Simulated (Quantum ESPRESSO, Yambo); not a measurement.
# A GW chain in Yambo: CaClF (1T monolayer (Janus)), part 2 of 2

Wanted: ground state, empty states, screening and self-energy for CaClF (1T monolayer (Janus)).

Quantum ESPRESSO 7.5 and Yambo 5.3.0; PBE and many-body steps on it, plane waves. Known limits of the many-body steps: not at the basis limit.

So far. Step 3 (Bands along the symmetry lines): The gap is 5.151 eV, as in the run before at this level. Step 4 (Empty states on the mesh, 6×6×1 mesh, 100 bands): On this mesh the gap is 5.151 eV.

### 5. Conversion and set-up

This step: Yambo 5.3.0; conversion and set-up on PBE, plane waves, norm-conserving pseudopotentials.

The states are converted to the many-body program's format and the q mesh is built.

Run with:

```sh
$ (cd o/x.save; p2y > p2y.log; mv SAVE ../..); yambo > setup.log
```

The program printed:

```text
 Yambo, version 5.3.0

 [02] CORE Variables Setup
 =========================

  [02.01] Unit cells
  ==================

  Cell kind             :  HCP
  Atoms in the cell     :  Ca  F  Cl
  number of Ca atoms    :  1
  number of F  atoms    :  1
  number of Cl atoms    :  1

  List of atomic masses
  Mass of Ca    :  40.07800
  Mass of F     :  18.99800
  Mass of Cl    :  35.45000

  List of atomic coordinates    : [cc]
  Ca1       :   0.00000   0.00000  14.63494  order 1
  F1       : -0.42265E-09   4.1530       16.230      order 2
  Cl1       :   3.59658   2.07649  11.65376  order 3

  Alat factors          :   7.19316   6.22946  28.34589 [a.u.]
  Direct lattice volume :   1270.16    [a.u.]
  Direct lattice vectors:  A[ 1 ]  A[ 2 ]  A[ 3 ]
   A[ 1 ]:   1.0000      0.30335E-10   0.0000      [iru]
    7.1932      0.18897E-09   0.0000      [cc]
   A[ 2 ]: -0.500000  1.000000  0.000000  [iru]
  -3.596578  6.229455  0.000000  [cc]
   A[ 3 ]:  0.000000  0.000000  1.000000  [iru]
    0.00000   0.00000  28.34589  [cc]

  Recip. lattice volume :  0.195290 [a.u.]
  Recip. lattice vectors:  B[ 1 ]  B[ 2 ]  B[ 3 ]
   B[ 1 ]:  1.000000  0.500000  0.000000  [iku]
   0.873495  0.504313 -0.000000  [cc]
   B[ 2 ]: -0.30335E-10   1.0000       0.0000      [iku]
  -0.26498E-10   1.0086       0.0000      [cc]
   B[ 3 ]:  0.000000  0.000000  1.000000  [iku]
   0.000000 -0.000000  0.221661  [cc]

  [02.02] Symmetries
  ==================

  Inversion symmetry    : yes
  Spatial inversion     : no
  Inversion index       :   7
  K-space Time-reversal : yes
  Magnetic symmetries   : no
  Time-reversal derived K-space symmetries:   7  12
  Group table correct   : yes
  Symmetries units      :  [cc]

   [S  1]:   1.0000      0.19883E-26   0.0000      0.30842E-16   1.0000       0.0000       0.0000       0.0000       1.0000
   [S  2]: -0.500000  0.866025  0.000000 -0.866025 -0.500000  0.000000  0.000000  0.000000  1.000000
   [S  3]: -0.500000 -0.866025  0.000000  0.866025 -0.500000  0.000000  0.000000  0.000000  1.000000
   [S  4]:  -1.0000     -0.52542E-10   0.0000     -0.30335E-10   1.0000       0.0000       0.0000       0.0000       1.0000
   [S  5]:  0.500000  0.866025  0.000000  0.866025 -0.500000  0.000000  0.000000  0.000000  1.000000
   [S  6]:  0.500000 -0.866025  0.000000 -0.866025 -0.500000  0.000000  0.000000  0.000000  1.000000
   [S* 7]:  -1.0000     -0.19883E-26  -0.0000     -0.30842E-16  -1.0000      -0.0000      -0.0000      -0.0000      -1.0000
   [S* 8]:  0.500000 -0.866025 -0.000000  0.866025  0.500000 -0.000000 -0.000000 -0.000000 -1.000000
   [S* 9]:  0.500000  0.866025 -0.000000 -0.866025  0.500000 -0.000000 -0.000000 -0.000000 -1.000000
   [S*10]:   1.0000      0.52542E-10  -0.0000      0.30335E-10  -1.0000      -0.0000      -0.0000      -0.0000      -1.0000
   [S*11]: -0.500000 -0.866025 -0.000000 -0.866025  0.500000 -0.000000 -0.000000 -0.000000 -1.000000
[...]
K/Q-points units:
  rlu = crystal or reduced units; cc = cartesian coordinates; iku = interal k-units

  K [1]          [rlu]:  0.000000  0.000000  0.000000
         WF components:  13085
  K [2]          [rlu]:  0.24083E-28  0.16667       0.0000
         WF components:  13135
  K [3]          [rlu]: -0.31830E-26  0.33333       0.0000
         WF components:  13097
  K [4]          [rlu]:  0.47745E-26 -0.50000       0.0000
         WF components:  13102
  K [5]          [rlu]:  0.166667  0.166667  0.000000
         WF components:  13108
  K [6]          [rlu]:  0.166667  0.333333  0.000000
         WF components:  13091
  K [7]          [rlu]:  0.333333  0.333333  0.000000
         WF components:  13104

  [02.05] Energies & Occupations
  ==============================

  [X] === General ===
  [X] Electronic Temperature                        :  0.000000  0.000000 [eV K]
  [X] Bosonic    Temperature                        :  0.000000  0.000000 [eV K]
  [X] Finite Temperature mode                       : no
  [X] El. density                                   :  0.12751E+24 [cm-3]
  [X] Fermi Level                                   : -4.030208 [eV]

  [X] === Gaps and Widths ===
  [X] Conduction Band Min                           :  5.150932 [eV]
  [X] Valence Band Max                              :  0.000000 [eV]
  [X] Filled Bands                                  :  12
  [X] Empty Bands                                   :   13  100
  [X] Direct Gap                                    :  5.150932 [eV]
  [X] Direct Gap localized at k                     :  1
  [X] Indirect Gap                                  :  5.150932 [eV]
  [X] Indirect Gap between kpts                     :  1  1
  [X] Last valence band width                       :  0.613013 [eV]
  [X] 1st conduction band width                     :  1.288555 [eV]

  E @ K [1]:  [eV]
  -38.04726 -21.05810 -18.99660 -18.97857 -18.97857 -12.43090  -2.81073  -2.81073
[...]
occ @ K [1]
[...]
E @ K [2]:  [eV]
[...]
occ @ K [2]
[...]
E @ K [3]:  [eV]
[...]
occ @ K [3]
[...]
E @ K [4]:  [eV]
[...]
occ @ K [4]
[...]
E @ K [5]:  [eV]
[...]
occ @ K [5]
[...]
E @ K [6]:  [eV]
[...]
occ @ K [6]
[...]
E @ K [7]:  [eV]
[...]
occ @ K [7]
[...]
2.000000  2.000000  2.000000  2.000000  0.000000  0.000000  0.000000  0.000000
   0.000000  0.000000  0.000000  0.000000  0.000000  0.000000  0.000000  0.000000

 [03] Transferred momenta grid and indexing
 ==========================================

 IBZ Q-points                                      :   7
 BZ  Q-points                                      :   36

 K/Q-points units:
 rlu = crystal or reduced units; cc = cartesian coordinates; iku = interal k-units

 Q [1]          [rlu]:  0.000000  0.000000  0.000000
 Q [2]          [rlu]:  0.59355E-17  0.16667       0.0000
 Q [3]          [rlu]:  0.11871E-16  0.33333       0.0000
 Q [4]          [rlu]: -0.17807E-16 -0.50000       0.0000
 Q [5]          [rlu]:  0.166667  0.166667  0.000000
 Q [6]          [rlu]:  0.166667  0.333333  0.000000
 Q [7]          [rlu]:  0.333333  0.333333  0.000000

  [03.01] X indexes
  =================

   [03.01.01] Sigma indexes
   ========================

 [06] Game Over & Game summary
```

### 6. Screening and self-energy, 6×6×1 mesh, 100 bands, screening to 108.8 eV

G0W0 replaces the xc potential by the self-energy, built once from these orbitals. Only a window of levels is corrected, while the sums run over the empty bands that the input names.

This step: G0W0 on PBE, plane waves, norm-conserving pseudopotentials.

Input file gw1.in:

```
HF_and_locXC
gw0
dyson
ppa
em1d
rim_cut
rim_w
RandQpts= 3000000
RandGvec= 100 RL
CUTGeo= "slab z"
RandGvecW= 9 RL
EXXRLvcs= 72 Ry
VXCRLvcs= 288 Ry
Chimod= "HARTREE"
% BndsRnXp
 1 | 100 |
%
NGsBlkXp= 8 Ry
% LongDrXp
 1 | 1 | 0 |
%
% GbndRnge
 1 | 100 |
%
DysSolver= "n"
ExtendOut
PPAPntXp= 27.21138 eV
% QPkrange
 1 | 7 | 7 | 17 |
%
```

Run with:

```sh
$ OMP_NUM_THREADS=1 mpirun -n 4 yambo -F gw1.in -J gw1 -C gw1 > gw1.log
```

The program printed:

```text
 Yambo, version 5.3.0

 [02] CORE Variables Setup
 =========================

  [... cell, symmetries and grids as in the set-up ...]

  [02.05] Energies & Occupations
  ==============================

  [X] === General ===
  [X] Electronic Temperature                        :  0.000000  0.000000 [eV K]
  [X] Bosonic    Temperature                        :  0.000000  0.000000 [eV K]
  [X] Finite Temperature mode                       : no
  [X] El. density                                   :  0.12751E+24 [cm-3]
  [X] Fermi Level                                   : -4.030208 [eV]

  [X] === Gaps and Widths ===
  [X] Conduction Band Min                           :  5.150932 [eV]
  [X] Valence Band Max                              :  0.000000 [eV]
  [X] Filled Bands                                  :  12
  [X] Empty Bands                                   :   13  100
  [X] Direct Gap                                    :  5.150932 [eV]
  [X] Direct Gap localized at k                     :  1
  [X] Indirect Gap                                  :  5.150932 [eV]
  [X] Indirect Gap between kpts                     :  1  1
  [X] Last valence band width                       :  0.613013 [eV]
  [X] 1st conduction band width                     :  1.288555 [eV]

 [03] Transferred momenta grid and indexing
 ==========================================

 IBZ Q-points                                      :   7
 BZ  Q-points                                      :   36

 K/Q-points units:
 rlu = crystal or reduced units; cc = cartesian coordinates; iku = interal k-units

 Q [1]          [rlu]:  0.000000  0.000000  0.000000
 Q [2]          [rlu]:  0.59355E-17  0.16667       0.0000
 Q [3]          [rlu]:  0.11871E-16  0.33333       0.0000
 Q [4]          [rlu]: -0.17807E-16 -0.50000       0.0000
 Q [5]          [rlu]:  0.166667  0.166667  0.000000
 Q [6]          [rlu]:  0.166667  0.333333  0.000000
 Q [7]          [rlu]:  0.333333  0.333333  0.000000

 [04] Coloumb potential Random Integration (RIM)
 ===============================================

 Performing RIM of v_slab

  [04.01] RIM initialization
  ==========================

  * Diagonal components only detected *

  8 x (sBL volume)        :  0.043398 [a.u.]
  sBZ random points       :  3000000
  Points outside the sBZ  :  24001124
  RL volume               :  0.195290 [a.u.]
  Integrated volume       :  0.195281 [a.u.]

  [04.02] RIM integrals
  =====================

  Gamma point sphere radius             :  0.039472 [a.u.]
  Points outside the sphere             :  2398760
  [Int_sBZ(q=0) 1/q^2]*(Vol_sBZ)^(-1/3) =:  7.498686
                                 should be <:  7.795600

  Summary of Coulomb integrals for non-metallic bands |Q|[au] RIM/Bare

  Q [1] 0.100000E-4 0.961913 * Q [2] 0.168104 1.001884
  Q [5] 0.291165 1.025562 * Q [3] 0.336208 1.024165
  Q [6] 0.444762 1.017687 * Q [4] 0.504313 1.014736
  Q [7] 0.582330 1.011213
  Non-periodic chartesian directions : none
  Optical renormalization            :  28.34589 [au]
  Polarizability dimension           : length

 [05] Coloumb potential CutOffslab
 =================================

 Cut directionsZ
 Slab Cutoff:Z
 Symmetry test passed : yes

 [06] Dipoles
 ============

  [06.01] Setup: observables and procedures
  =========================================

 [07] Dynamic Dielectric Matrix (PPA)
 ====================================

 [WR./gw1//ndb.pp]---------------------------------------------------------------
  Brillouin Zone Q/K grids (IBZ/BZ)                :    7   36    7   36
  RL vectors                                       :  15819 [WF]
  Coulomb cutoff potential                         : slab z
  Electronic Temperature                           :  0.000000 [K]
  Bosonic    Temperature                           :  0.000000 [K]
  PPA    diel. fun.  energies                      : Perdew, Burke & Ernzerhof(X)+Perdew, Burke & Ernzerhof(C)
  wavefunctions                                    : Perdew, Burke & Ernzerhof(X)+Perdew, Burke & Ernzerhof(C)
  Global Gauge                                     : length
  X matrix size                                    :   511
  X band range                                     :    1  100
  X e/h energy range                               : -1.000000 -1.000000 [eV]
  X Time ordering                                  : R
  X Hxc Kernel                                     : HARTREE
  X Drude frequency                                :  0.000000  0.000000
  X poles                                          :  100.0000 [o/o]
  RL vectors in the sum                            :  15819
  [r,Vnl] included                                 : yes
  Field direction                                  :  0.707107E-5  0.707107E-5   0.00000
  BZ energy Double Grid                            : no
  BZ energy DbGd points                            : 0
  BZ Q point size factor                           : -1.000000
  X Optical Averaged directions                    : none

 [08] Local Exchange-Correlation + Non-Local Fock
 ================================================

 [VXC] Plane waves :  104955
 [EXS] Plane waves :  13109

 QP @ state[ 1 ] K range:   1   7
 QP @ state[ 1 ] b range:   7  17

 [xc] Functional : Perdew, Burke & Ernzerhof(X)+Perdew, Burke & Ernzerhof(C)
 [xc] LIBXC used to calculate xc functional
  PP Number of Atomic Species                      :  3
  NLCC RL compoments                               :  104955
  PP Number of Atomic Species                      :  3
  NLCC RL compoments                               :  104955

 [xc] E_xc :  -12.76643 [Ha]
      E_xc :  -25.53286 [Ry]

  Local XC kind (lXC) : Perdew, Burke & Ernzerhof(X)+Perdew, Burke & Ernzerhof(C)
  Non-Local XC kind (nlXC) : Hartree-Fock

  Corrections @ K [1] :  [eV]
 <7|nlXC|7> = -28.49815 -0.57169E-17 <7|lXC|7> = -21.00246 -0.75527E-15
 <8|nlXC|8> = -28.49816 -0.30608E-16 <8|lXC|8> = -21.00246  0.37763E-15
 <9|nlXC|9> = -27.25667  0.70454E-17 <9|lXC|9> = -19.74858  0.75527E-15
 <10|nlXC|10> = -19.31951 -0.10996E-16 <10|lXC|10> = -14.40076  0.18882E-15
 <11|nlXC|11> = -19.28955  0.25131E-17 <11|lXC|11> = -14.83698  0.37763E-15
 <12|nlXC|12> = -19.28955 -0.16094E-16 <12|lXC|12> = -14.83698  0.37763E-15
 <13|nlXC|13> = -2.639627  0.13516E-18 <13|lXC|13> = -5.677187 -0.18882E-15
 <14|nlXC|14> = -6.967073  0.10062E-17 <14|lXC|14> = -13.35286 -0.18882E-15
 <15|nlXC|15> = -7.172371 -0.26880E-18 <15|lXC|15> = -14.32033  0.18882E-15
 <16|nlXC|16> = -7.172370 -0.31426E-18 <16|lXC|16> = -14.32033  0.94408E-16
[...]
Corrections @ K [2] :  [eV]
[...]
Corrections @ K [3] :  [eV]
[...]
Corrections @ K [4] :  [eV]
[...]
Corrections @ K [5] :  [eV]
[...]
Corrections @ K [6] :  [eV]
[...]
Corrections @ K [7] :  [eV]
[...]
<13|nlXC|13> = -6.552171  0.64246E-19 <13|lXC|13> = -12.69837 -0.37763E-15
 <14|nlXC|14> = -6.080767  0.62540E-18 <14|lXC|14> = -12.64972  0.59005E-16
 <15|nlXC|15> = -7.920676 -0.14459E-17 <15|lXC|15> = -15.15199 -0.47204E-16
 <16|nlXC|16> = -8.000298 -0.28225E-18 <16|lXC|16> = -15.23790 -0.26552E-16
 <17|nlXC|17> = -8.776605  0.18761E-18 <17|lXC|17> = -16.51704 -0.23602E-16

  [08.01] Hartree-Fock occupations report
  =======================================

  [Hartree-Fock] === General ===
  [Hartree-Fock] Electronic Temperature             :  0.000000  0.000000 [eV K]
  [Hartree-Fock] Bosonic    Temperature             :  0.000000  0.000000 [eV K]
  [Hartree-Fock] Finite Temperature mode            : no
  [Hartree-Fock] El. density                        :  0.12751E+24 [cm-3]
  [Hartree-Fock] Fermi Level                        : -4.030208 [eV]

  [Hartree-Fock] === Gaps and Widths ===
  [Hartree-Fock] Conduction Band Min                :  8.188493 [eV]
  [Hartree-Fock] Valence Band Max                   : -4.452572 [eV]
  [Hartree-Fock] Filled Bands                       :  12
  [Hartree-Fock] Empty Bands                        :   13  100
  [Hartree-Fock] Direct Gap                         :  12.64106 [eV]
  [Hartree-Fock] Direct Gap localized at k          :  1
  [Hartree-Fock] Indirect Gap                       :  12.64106 [eV]
  [Hartree-Fock] Indirect Gap between kpts          :  1  1
  [Hartree-Fock] Last valence band width            :  0.761949 [eV]
  [Hartree-Fock] 1st conduction band width          :  4.397188 [eV]

 [09] Dyson equation: Newton solver
 ==================================

  [09.01] RIM-W interpolation
  ===========================

  [WARNING] RIM-W works only for 2D semiconductors with slab cutoff
  Found compatible q grid: 2D
  q_min[ 1 ]:  0.16667      0.41685E-11   0.0000     [rlu]
   0.166667  0.083333  0.000000 [iku]
  q_min[ 2 ]:  0.59355E-17  0.16667       0.0000     [rlu]
  -0.50559E-11  0.16667       0.0000     [iku]
  G-vectors :   9
  G-vectors loaded:   63
  Number of interpolated frequencies:  2

  Evaluating coefficients q = 0
  Evaluating coefficients q = 0

  [09.02] RIM-W integrals
  =======================

  8 x (sBL volume)        :  0.043398 [a.u.]
  sBZ random points       :  3000000
  Points outside the sBZ  :  24001124
  RL volume               :  0.195290 [a.u.]
  Integrated volume       :  0.195281 [a.u.]

  [09.03] RIM integrals
  =====================

  Comparison between head Wc = W - v averages: < Wc > [au] RIM-W/RIM

   < -Wc [Q = 1] > 0.982882E-2 0.477925E-5 * < -Wc [Q = 2] > 0.002549 0.002454
   < -Wc [Q = 3] > 0.537349E-3 0.529360E-3 * < -Wc [Q = 4] > 0.194632E-3 0.192938E-3
   < -Wc [Q = 5] > 0.758594E-3 0.745748E-3 * < -Wc [Q = 6] > 0.269385E-3 0.266964E-3
   < -Wc [Q = 7] > 0.134386E-3 0.133737E-3

  Comparison between head Wc = W - v averages: < Wc > [au] RIM-W/RIM

   < -Wc [G = 1,G`=0] > 0.982882E-2 0.477925E-5 * < -Wc [G = 2,G`=0] >-0.001073 0.000000
   < -Wc [G = 3,G`=0] >-0.001073 0.000000 * < -Wc [G = 4,G`=0] > 0.475442E-4  0.00000
   < -Wc [G = 5,G`=0] > 0.475527E-4  0.00000 * < -Wc [G = 6,G`=0] > 0.213971E-4  0.00000
   < -Wc [G = 7,G`=0] > 0.213833E-4  0.00000 * < -Wc [G = 8,G`=0] >-0.110512E-4  0.00000
   < -Wc [G = 9,G`=0] >-0.110490E-4  0.00000

 [10] G0W0 (W PPA)
 =================

 [  GW  ] Bands range     :    1  100
 [GW/PPA] G damping       :  0.100000 [eV]

 QP @ state[ 1 ] K range:   1   7
 QP @ state[ 1 ] b range:   7  17

  Sc/G bands                                       :    1  100
  Sc/G damping                                     :  0.100000 ev
  Sc bands terminator                              : no
  Sx RL components                                 :  13109

  QP @ state[ 1 ] K range                          :   1   7
  QP @ state[ 1 ] b range                          :   7  17
  GF energies kind                                 : Perdew, Burke & Ernzerhof(X)+Perdew, Burke & Ernzerhof(C)
  GF WF`s kind                                     : Perdew, Burke & Ernzerhof(X)+Perdew, Burke & Ernzerhof(C)
  Xs energies kind                                 : Perdew, Burke & Ernzerhof(X)+Perdew, Burke & Ernzerhof(C)
  Xs WF`s kind                                     : Perdew, Burke & Ernzerhof(X)+Perdew, Burke & Ernzerhof(C)

 [14] Game Over & Game summary
```

This step gave:

| Quantity | Value |
| --- | --- |
| G0W0 gap on the mesh | 8.539 eV |
| starting gap on the mesh | 5.151 eV |
| k of the valence top | 0, 0, 0 |
| k of the conduction bottom | 0, 0, 0 |
| least direct G0W0 gap on the computed points | 8.539 eV |
| Z at the valence top | 0.8347 |
| Z at the conduction bottom | 0.9169 |

The gap on the mesh goes from 5.15 eV to 8.54 eV, a correction of +3.39 eV.

Limits: finite bands, cutoff and mesh. v1 is the top filled band, c1 the lowest empty one. The levels before and after the correction (eV, zero at the valence-band top of each column):

```csv
,conduction bottom,valence top
Kohn-Sham,5.15,0.00
G0W0,8.54,0.00
```

```csv
,level,energy (eV)
Kohn-Sham,Γ v4,-2.647
Kohn-Sham,Γ v3,-0.787
Kohn-Sham,Γ v2-v1,0.000
Kohn-Sham,Γ c1,5.151
Kohn-Sham,Γ c2,6.851
Kohn-Sham,Γ c3-c4,6.918
G0W0,Γ v4,-3.038
G0W0,Γ v3,-1.006
G0W0,Γ v2-v1,0.000
G0W0,Γ c1,8.539
G0W0,Γ c2,12.208
G0W0,Γ c3-c4,12.675
```

### 7. Where the time went

Times are wall times on the hardware named with each run, good to a factor of about two.

```csv
step,time,memory (GiB)
ground state,13 s,0.52
bands along the symmetry lines,12 s,0.41
empty states on the mesh,24 s,0.76
```

### 8. Results

| Property | Result |
| --- | --- |
| PBE gap | 5.15 eV, direct |
| G0W0 gap on the mesh | 8.54 eV |
| GW settings | 6×6×1 mesh, 100 bands, screening to 108.8 eV, Godby-Needs plasmon pole |
| known limits | not at the basis limit |

In words: G0W0 moves the gap on the mesh from 5.15 eV to 8.54 eV (+3.39 eV), with Z of 0.83 and 0.92 at the edges. The dearest step here is «screening and self-energy». Bands and cutoff are finite, so the gap is not at the basis limit. The miss can reach some tenths of an eV and take either sign; the mesh is an error of its own.

[Paths, hosts, dates, memory and timing lines, banners, echoed tables and standing remarks are left out of the program output.]

[Logs are printed without paths, hosts, clocks, repeated set-up lines and the standing remarks that a program may print on its own settings, such as how far it seeks lower states.]

[Runs of the session that timed out or met a known fault of the program may be left out.]

[Hosts, paths, dates, database ids (printed as entryN), source tags and the programs' standing remarks are cut or masked in the printed files.]
